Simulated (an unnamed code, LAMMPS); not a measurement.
# A frame of amorphous poly(dimethylsilane) (as short chains C8Si3H24) from 500 K (105 atoms) under strain, part 2 of 3

Aim: relax a frame of amorphous poly(dimethylsilane) (as short chains C8Si3H24) from 500 K (105 atoms), then change its volume and shape to read moduli from the stress.

unnamed code; Kohn-Sham DFT, PBE+D3(BJ), PAW (set soft_2), plane waves.

The cell: 24 C, 9 Si and 72 H. The network of contacts between molecules at the start is that of the classical potential that made the cell. Only the Γ point is sampled.

So far. Step 2 (Single point at the start): The r.m.s. force at the start is 1.2 eV/Å. Step 3 (Cell and atoms relaxed): The relaxation converged after 19 steps, with a largest force component of 0.023 eV/Å.

## (4) Single point at the relaxed geometry

One more single point at the end of the walk gives the fuller output and checks the residual forces.

input.yaml

```yaml
crystal:
  lattice:
    - [10.48441, 0.07911, 0.3558]
    - [0.07911, 10.48089, -0.21651]
    - [0.3558, -0.21651, 10.81269]
  atoms:
    - { symbol: C, position: [0.97612, 0.25605, 0.45068] }
    - { symbol: Si, position: [0.0449, 0.09686, 0.49234] }
    - { symbol: C, position: [0.97301, 0.05552, 0.6506] }
    - { symbol: C, position: [0.2232, 0.11127, 0.50093] }
    - { symbol: Si, position: [0.01639, 0.93453, 0.33897] }
    - { symbol: C, position: [0.99794, 0.00582, 0.18206] }
    [... 93 atom lines left out ...]
    - { symbol: H, position: [0.68131, 0.20975, 0.83856] }
    - { symbol: H, position: [0.55377, 0.3181, 0.818] }
    - { symbol: H, position: [0.5358, 0.15264, 0.78381] }
    - { symbol: H, position: [0.66932, 0.02241, 0.05298] }
    - { symbol: H, position: [0.52611, 0.00931, 0.14863] }
    - { symbol: H, position: [0.53049, 0.95969, 0.9895] }
kpoints:
  mp_grid: { grid: [1, 1, 1] }
hamiltonian:
  xc: pbe
  dispersion: d3bj
scf:
  occupations: { method: fixed }
output:
  forces: true
  stress: true
  populations: true
  dos:
    method: { smearing: { sigma: 0.1 } }
    de: 0.1
    projected: { site_lists: { C: [C], H: [H], Si: [Si] } }
  eigenvalues: true
  write_density: true
  write_potential: true
  volumetric_format: npy
  elf: true
```

Started as:

```bash
> dft run input.yaml --threads 4 --pin off --max-ram 8192MiB --backend cpu --events-out ev --progress --plain --runs-dir out
```

Numbers of over 12 decimals in the logs are rounded to 6 here.

Output:

```text
[...]
Crystal: 105 atoms, lattice volume = 1186.265 Å³
Basis set: ecut = 420 eV, 23201 PW (Γ), exchange–correlation on 144×144×150 points (8 copies of the dense FFT grid, shifted against one another)
Bands: 207, of which v1, the nominal top of the filled ones, is band 102 counted from 1 (101 counted from 0)
Symmetry: 1 space group operations
[...]
k-points: 1
[...]
SCF iter   1: F=—  HF=-12914.164763 eV  |F-HF|=—  |Δ(HF+E_count)|=         —  Δρ=3.07e-3  dr2=2.27e-1  ethr=1.77e-3  ⟨swp⟩=5.0  Hψ=757  notcnv=0  defer=102
[...]
SCF iter   8: F=-12914.168995 eV  HF=-12914.168995 eV  |F-HF|=1.93e-9  |Δ(HF+E_count)|=   2.70e-8  Δρ=7.99e-7  dr2=1.26e-8  ethr=4.90e-11  ⟨swp⟩=23.0  Hψ=2188  notcnv=0
SCF 1 converged in 8 iterations: F = -12914.168995 eV  dr2 = 1.26e-8
[...]
WARN: The input density's exchange-correlation potential varies sharply where the density is thin. Do not read a vacuum level from v_tot or v_xc, or from such a field of the output density. On a cell that repeats whose density bears no net charge and no dipole along the vacuum's axis use v_es (v_loc + v_h of the components); [...]
SCF converged after 8 iterations
Free energy (F): -12914.168995 eV
[...]
Internal energy: -12914.168995 eV  (E = F + TS)
E sigma→0 (E₀):  -12914.168995 eV
Fermi energy:    -0.987465 eV
[...]
--- Forces (eV/Å), atoms counted from 1 ---
  atom   1  C      0.00718393    -0.00349443     0.00423852
  atom   2  Si     0.00552940    -0.00037409    -0.00414183
  atom   3  C      0.00020494     0.00518689    -0.00363006
  atom   4  C     -0.00932434     0.00603215     0.00338074
  atom   5  Si    -0.00109525    -0.00561267     0.01562966
  atom   6  C     -0.00039479    -0.00786451     0.00167142
  atom   7  C     -0.00127834     0.01005571     0.00000230
  atom   8  Si     0.00400789     0.00570076    -0.02230046
  atom   9  C     -0.00365806    -0.00216119     0.00941684
  atom  10  C     -0.00514096    -0.00572446     0.00020837
  atom  11  C      0.00443239     0.00392317    -0.00074672
  atom  12  H     -0.00315729     0.00287439    -0.00127859
  atom  13  H     -0.00023956    -0.00237635     0.00166028
  atom  14  H     -0.00614166     0.00219842    -0.00012575
[...]
atom 104  H      0.00073335    -0.00132156     0.00241297
  atom 105  H      0.00162705     0.00039057     0.00021285
  max |Σ_I F_I| component: 2.56e-5 eV/Å
--- Stress (GPa, compression-positive) ---
       -0.007128       0.010650       0.026063
        0.010650      -0.011906      -0.013102
        0.026063      -0.013102       0.018404
  P = ⅓ Tr σ = -0.0002 GPa (-0.002 kbar)
--- Band table (eV) ---
[...]
--- Löwdin populations: 105 sites ---
  site symbol       q [e]
     0      C      4.7490
     1     Si      3.1342
     2      C      4.7518
[...]
104      H      0.8152
  spilling = 0.012681 (of n_electrons = 204.000000)
```

Wall time 8.6 s (4 threads of Arm Neoverse V2, shared host); peak memory 1.1 GiB; 32 s of CPU time.

The program notes that the exchange-correlation potential is rough where the density is thin.

Numbers from this run:

```yaml
free_energy: -12914.1690 eV
free_energy_per_atom: -122.9921 eV/atom
scf_cycles: 8
pressure: -0.00021 GPa
r_m_s_force_component: 0.00375 eV/Å
longest_force: 0.02336 eV/Å
fermi_energy: -0.9875 eV
spacing_of_highest_filled_and_lowest_empty_level: 4.189 eV
spilling_of_the_projection: 0.01268
```

Löwdin charges by element (they lack the spilled electrons, 0.025 e an atom on average):

```
element  coordination  atoms  mean charge (e)  spread   least    most
      C           all     24           -0.743  0.0094  -0.754  -0.724
      H           all     72            0.191  0.0045   0.181   0.199
     Si           all      9            0.745   0.171   0.503   0.870
```

States in the cell by windows of 1 eV, zero at the Fermi level; the larger projections on atomic orbitals stand beside the total:

```
from (eV)  to (eV)  total   C p   H s  Si p  Si s
      -10       -8    0.0   0.0   0.0   0.0   0.0
       -8       -7    0.4   0.1   0.0   0.0   0.2
       -7       -6    5.6   1.7   0.5   0.6   2.5
       -6       -5   13.4   6.8   2.6   1.0   2.6
       -5       -4   55.9  32.7  18.9   2.1   1.2
       -4       -3   38.7  23.1  14.6   0.4   0.2
       -3       -2    4.0   2.4   0.5   1.0   0.0
       -2       -1   26.2  17.1   2.7   5.5   0.0
       -1        0   10.1   2.9   1.0   5.6   0.3
        0        1    1.7   0.3   0.2   1.2   0.0
        1        4    0.0   0.0   0.0   0.0   0.0
        4        5    7.3   0.5   1.7   2.0   0.1
```

With fixed occupations the program's Fermi level is the highest filled level; weight inside the gap is the broadening of levels at its edges.

Between -13 and -10 eV lie 48 more states.

The levels nearest the highest filled one (over half full), pooled over k-points and spins:

```
level less the highest filled one (eV)  occupation
                                -0.906           2
                                -0.768           2
                                -0.712           2
                                -0.102           2
                               -0.0685           2
                                     0           2
                                  4.19           0
                                  4.86           0
                                  4.91           0
                                  4.99           0
                                  5.05           0
                                  5.09           0
```

Electrostatic potential energy in the bc plane at fractional x = 0.526, with atoms of C and H and Si within 0.2 Å of it. With pseudopotentials it is smooth inside the atoms' cores, unlike the true potential.

Ten even steps from '0' (-45 eV) to '9' (5 eV), each cell a mean:
```
89973014799999999999999999843
99998668999999999999999999999
99999766899999999999999999999
99998635768999999787678999999
99973578758999998232016999999
99974699999999999772017999999
99999999999999999997458999999
99999999999999999998228999999
99999999999999999999889999999
99999999999999999999999999999
99999999999999988999999999999
99999987899999857999999999999
99999722699998424899999999999
99998300388886101689999999999
99974523663257535228999999999
99987888840016888779999999999
99999999851037999999999999999
99999999987678999999999999999
99999999988889999999999999999
47999999876789999999999999998
15999999865689999999999999996
44788667887889988999999999998
10574003789999844999999999997
55761001699999855999999999953
```
Columns run along b (10.5 Å; values clipped at the 3rd and 97th percentile), rows up along c (10.8 Å). Atoms in or near the plane, at fractional coordinates: C at (0.70, 0.78), H at (0.61, 0.80), H at (0.71, 0.68), C at (0.23, 0.43), Si at (0.20, 0.01), H at (0.61, 0.38), H at (0.54, 0.04), H at (0.15, 0.78), H at (0.01, 0.15), H at (0.96, 0.99).

Valence density in the bc plane at fractional x = 0.526, with atoms of C and H and Si within 0.2 Å of it. It is the smooth field of the valence electrons, not physical close to the nuclei.

Values in e/Å³, 13 rows by 16 columns, each cell a mean:
```
0.3 0.2 0.3 0.5 0.4 0.1 0.0 0.1 0.1 0.1 0.0 0.0 0.0 0.0 0.1 0.6
0.0 0.1 0.4 1.0 0.8 0.3 0.0 0.0 0.0 0.1 0.3 0.4 0.3 0.1 0.0 0.0
0.0 0.1 1.0 0.9 0.6 0.4 0.1 0.0 0.1 0.7 1.5 1.7 0.9 0.1 0.0 0.0
0.0 0.1 0.2 0.1 0.1 0.0 0.0 0.0 0.0 0.2 0.7 1.6 0.5 0.0 0.0 0.0
0.0 0.0 0.0 0.0 0.0 0.0 0.0 0.0 0.0 0.0 0.2 0.5 0.2 0.0 0.0 0.0
0.0 0.0 0.0 0.2 0.1 0.0 0.0 0.1 0.3 0.1 0.0 0.0 0.0 0.0 0.0 0.0
0.0 0.0 0.2 1.0 0.8 0.2 0.1 0.5 1.4 0.6 0.1 0.0 0.0 0.0 0.0 0.0
0.0 0.1 0.9 1.6 1.4 0.6 0.4 1.0 1.6 1.4 0.5 0.0 0.0 0.0 0.0 0.0
0.0 0.1 0.4 0.4 0.5 0.4 0.3 0.5 0.4 0.5 0.2 0.0 0.0 0.1 0.0 0.0
0.0 0.0 0.0 0.0 0.2 0.5 0.5 0.2 0.1 0.0 0.0 0.0 0.0 0.0 0.0 0.0
0.6 0.1 0.0 0.1 0.2 0.4 0.3 0.2 0.1 0.0 0.0 0.0 0.0 0.0 0.0 0.2
1.5 0.7 0.3 0.3 0.4 0.4 0.2 0.3 0.5 0.2 0.0 0.0 0.0 0.0 0.1 0.5
1.3 1.0 0.5 0.2 0.4 0.2 0.1 0.3 1.1 0.5 0.0 0.0 0.0 0.0 0.2 1.1
```
Columns run along b (10.5 Å), rows up along c (10.8 Å). Atoms in or near the plane, at fractional coordinates: C at (0.70, 0.78), H at (0.61, 0.80), H at (0.71, 0.68), C at (0.23, 0.43), Si at (0.20, 0.01), H at (0.61, 0.38), H at (0.54, 0.04), H at (0.15, 0.78), H at (0.01, 0.15), H at (0.96, 0.99).

Between filled and empty levels lie 4.19 eV (at Γ alone); a semilocal functional tends to put such gaps too low. It is the spacing of short capped chains, not of the long polymer. In a disordered cell it changes from sample to sample, and tail or defect levels can set it. Mean Löwdin charges: C -0.74, H +0.19, Si +0.74 e (they miss 1.3 % of the electrons, so they add up to more than the cell's charge). The largest share in the top eV of filled states is Si p (58 % of the projected weight), and in the lowest eV of empty states Si p (39 % of the projected weight).

## (5) Volume -3 %

The relaxed cell is scaled evenly and the atoms are relaxed again; the stress at the end gives one point of P(V).

input.yaml, the sections that differ from step 4:

```yaml
crystal:
  lattice:
    - [10.3785, 0.07831, 0.35221]
    - [0.07831, 10.37502, -0.21432]
    - [0.35221, -0.21432, 10.70346]
  atoms:
    [... the 105 atom lines of step 4 ...]
output:
  forces: true
  eigenvalues: true
  stress: true
relax:
  f_tol: 0.05
  max_steps: 70
# kpoints, hamiltonian, scf: as in step 4
```

Output:

```text
Warning: output.stress: scf.convergence.dr2_threshold = 1e-7 eV (the SCF's general default) is looser than the 1.05e-8 eV advised for a printed stress (1e-10 eV for each atom of the cell: 105). What an SCF threshold leaves in a stress goes as its square root, and in the free energy as the threshold itself, and one threshold admits the most on a small cell: [...]
[...]
Crystal: 105 atoms, lattice volume = 1150.677 Å³
Basis set: ecut = 420 eV, 22499 PW (Γ), exchange–correlation on 144×144×144 points (8 copies of the dense FFT grid, shifted against one another)
Bands: 207, of which v1, the nominal top of the filled ones, is band 102 counted from 1 (101 counted from 0)
Symmetry: 1 space group operations
[...]
k-points: 1
[...]
SCF iter   1: F=—  HF=-12913.920944 eV  |F-HF|=—  |Δ(HF+E_count)|=         —  Δρ=3.23e-3  dr2=2.46e-1  ethr=1.77e-3  ⟨swp⟩=5.0  Hψ=757  notcnv=0  defer=102
[...]
SCF iter   5: F=—  HF=-12913.919129 eV  |F-HF|=—  |Δ(HF+E_count)|=   2.12e-4  Δρ=3.83e-5  dr2=2.89e-5  ethr=2.15e-7  ⟨swp⟩=2.0  Hψ=287  notcnv=0  defer=103
SCF iter   6: F=-12913.919137 eV  HF=-12913.919137 eV  |F-HF|=5.65e-7  |Δ(HF+E_count)|=   8.12e-6  Δρ=1.10e-5  dr2=1.69e-6  ethr=1.42e-8  ⟨swp⟩=19.0  Hψ=1751  notcnv=0
SCF 1 converged in 6 iterations: F = -12913.919137 eV  dr2 = 1.69e-6
[...]
relax step   1: F+E_penalty+E_count = -12913.91913675 eV  Δ(F+E_penalty+E_count) = +0.000e0 eV  max|allowed force component| = 3.714e-1 eV/Å  Δτ_max = 0.0000 Å  (6 SCF iters, dr2 threshold 6.25e-5 eV, accepted)
[...]
relax step   2: F+E_penalty+E_count = -12914.12898168 eV  Δ(F+E_penalty+E_count) = -2.098e-1 eV  max|allowed force component| = 1.192e-1 eV/Å  Δτ_max = 0.0373 Å  (6 SCF iters, dr2 threshold 8.62e-6 eV, accepted)
[...]
relax step   3: F+E_penalty+E_count = -12914.15675569 eV  Δ(F+E_penalty+E_count) = -2.777e-2 eV  max|allowed force component| = 3.998e-2 eV/Å  Δτ_max = 0.0454 Å  (7 SCF iters, accepted)
SCF converged after 7 iterations
Free energy (F): -12914.156756 eV
[...]
Internal energy: -12914.156756 eV  (E = F + TS)
E sigma→0 (E₀):  -12914.156756 eV
Fermi energy:    -0.838630 eV
[...]
Σ components = -12914.156756   (vs F -12914.156756, Δ=0.00e0)
--- Forces (eV/Å), atoms counted from 1 ---
  atom   1  C     -0.00689360     0.02444820    -0.00120757
  atom   2  Si    -0.01005199    -0.01064691    -0.01639308
  atom   3  C     -0.00550155     0.00034158     0.02494654
  atom   4  C      0.02032169     0.00372173     0.00908219
[...]
atom 105  H      0.00275012     0.00620886     0.00207470
  max |Σ_I F_I| component: 1.17e-4 eV/Å
--- Stress (GPa, compression-positive) ---
        0.089074       0.009252       0.033788
        0.009252       0.112014      -0.026694
        0.033788      -0.026694       0.151041
  P = ⅓ Tr σ = 0.1174 GPa (1.174 kbar)
--- Band table (eV) ---
[...]
--- Relaxed structure (3 steps of the walk, 3 accepted, 0 SCFs on fresh bases) ---
  F+E_penalty+E_count = -12914.15675569 eV   max|allowed force component| = 3.998e-2 eV/Å
  atoms:
    - { symbol: C, position: [0.975560, 0.259351, 0.451292] }
    - { symbol: Si, position: [0.044688, 0.098602, 0.493586] }
    - { symbol: C, position: [0.971970, 0.056920, 0.653345] }
    - { symbol: C, position: [0.224778, 0.112026, 0.501427] }
[...]
- { symbol: H, position: [0.532848, 0.955574, 0.986297] }
```

Wall time 18 s (4 threads); peak memory 1.1 GiB; 69 s of CPU time.

The program notes that the SCF threshold is loose for the stress.

The relaxation converged after 3 steps, 0.238 eV below its start, with a largest force component of 0.040 eV/Å.

Volume -3 %: the energy stands 0.0122 eV above that of the reference, at a pressure of 0.117 GPa.

## (6) Volume +3 %

The relaxed cell is scaled to another volume.

input.yaml, the sections that differ from step 5:

```yaml
crystal:
  lattice:
    - [10.58822, 0.07989, 0.35932]
    - [0.07989, 10.58467, -0.21865]
    - [0.35932, -0.21865, 10.91975]
  atoms:
    [... the 105 atom lines of step 4 ...]
# kpoints, hamiltonian, scf, output, relax: as in step 5
```

Output:

```text
[...]
Crystal: 105 atoms, lattice volume = 1221.852 Å³
Basis set: ecut = 420 eV, 23903 PW (Γ), exchange–correlation on 144×144×150 points (8 copies of the dense FFT grid, shifted against one another)
Bands: 207, of which v1, the nominal top of the filled ones, is band 102 counted from 1 (101 counted from 0)
Symmetry: 1 space group operations
[...]
k-points: 1
[...]
SCF iter   1: F=—  HF=-12913.933191 eV  |F-HF|=—  |Δ(HF+E_count)|=         —  Δρ=2.93e-3  dr2=2.10e-1  ethr=1.77e-3  ⟨swp⟩=5.0  Hψ=757  notcnv=0  defer=102
[...]
SCF iter   5: F=—  HF=-12913.942232 eV  |F-HF|=—  |Δ(HF+E_count)|=   2.12e-4  Δρ=3.68e-5  dr2=2.86e-5  ethr=2.11e-7  ⟨swp⟩=2.0  Hψ=287  notcnv=0  defer=103
SCF iter   6: F=-12913.942237 eV  HF=-12913.942237 eV  |F-HF|=5.58e-7  |Δ(HF+E_count)|=   4.94e-6  Δρ=1.02e-5  dr2=1.57e-6  ethr=1.40e-8  ⟨swp⟩=19.0  Hψ=1681  notcnv=0
SCF 1 converged in 6 iterations: F = -12913.942237 eV  dr2 = 1.57e-6
[...]
relax step   1: F+E_penalty+E_count = -12913.94223662 eV  Δ(F+E_penalty+E_count) = +0.000e0 eV  max|allowed force component| = 3.356e-1 eV/Å  Δτ_max = 0.0000 Å  (6 SCF iters, dr2 threshold 6.25e-5 eV, accepted)
[...]
relax step   2: F+E_penalty+E_count = -12914.13423534 eV  Δ(F+E_penalty+E_count) = -1.920e-1 eV  max|allowed force component| = 1.411e-1 eV/Å  Δτ_max = 0.0348 Å  (6 SCF iters, dr2 threshold 7.04e-6 eV, accepted)
[...]
relax step   3: F+E_penalty+E_count = -12914.15689770 eV  Δ(F+E_penalty+E_count) = -2.266e-2 eV  max|allowed force component| = 3.525e-2 eV/Å  Δτ_max = 0.0285 Å  (7 SCF iters, accepted)
SCF converged after 7 iterations
Free energy (F): -12914.156898 eV
[...]
Internal energy: -12914.156898 eV  (E = F + TS)
E sigma→0 (E₀):  -12914.156898 eV
Fermi energy:    -1.124130 eV
[...]
Σ components = -12914.156898   (vs F -12914.156898, Δ=0.00e0)
--- Forces (eV/Å), atoms counted from 1 ---
  atom   1  C      0.00436044    -0.01628678     0.01078353
  atom   2  Si     0.01661843     0.02113528    -0.01115783
  atom   3  C      0.00214934    -0.00688380    -0.02856913
  atom   4  C     -0.01659003     0.00286896    -0.00180118
[...]
atom 105  H     -0.00266929    -0.01266011    -0.00389724
  max |Σ_I F_I| component: 1.20e-4 eV/Å
--- Stress (GPa, compression-positive) ---
       -0.087347       0.022659       0.037017
        0.022659      -0.102892      -0.009305
        0.037017      -0.009305      -0.078993
  P = ⅓ Tr σ = -0.0897 GPa (-0.897 kbar)
--- Band table (eV) ---
[...]
--- Relaxed structure (3 steps of the walk, 3 accepted, 0 SCFs on fresh bases) ---
  F+E_penalty+E_count = -12914.15689770 eV   max|allowed force component| = 3.525e-2 eV/Å
  atoms:
    - { symbol: C, position: [0.975696, 0.252090, 0.449504] }
    - { symbol: Si, position: [0.044342, 0.094912, 0.491530] }
    - { symbol: C, position: [0.973332, 0.055002, 0.648643] }
    - { symbol: C, position: [0.220880, 0.110475, 0.500361] }
[...]
- { symbol: H, position: [0.530569, 0.963221, 0.991788] }
```

Run time: 20 s. Hardware: 4 threads; peak memory 1.1 GiB.

The relaxation converged after 3 steps, 0.215 eV below its start, with a largest force component of 0.035 eV/Å.

Volume +3 %: the energy stands 0.0121 eV above that of the reference, at a pressure of -0.0897 GPa.

(Continued in part 3 of 3.)

[Logs are printed without paths, hosts, clocks, repeated set-up lines and the standing remarks that a program may print on its own settings, such as how far it seeks lower states.]

[Hosts, paths, dates, database ids (printed as entryN), source tags and the programs' standing remarks are cut or masked in the printed files.]
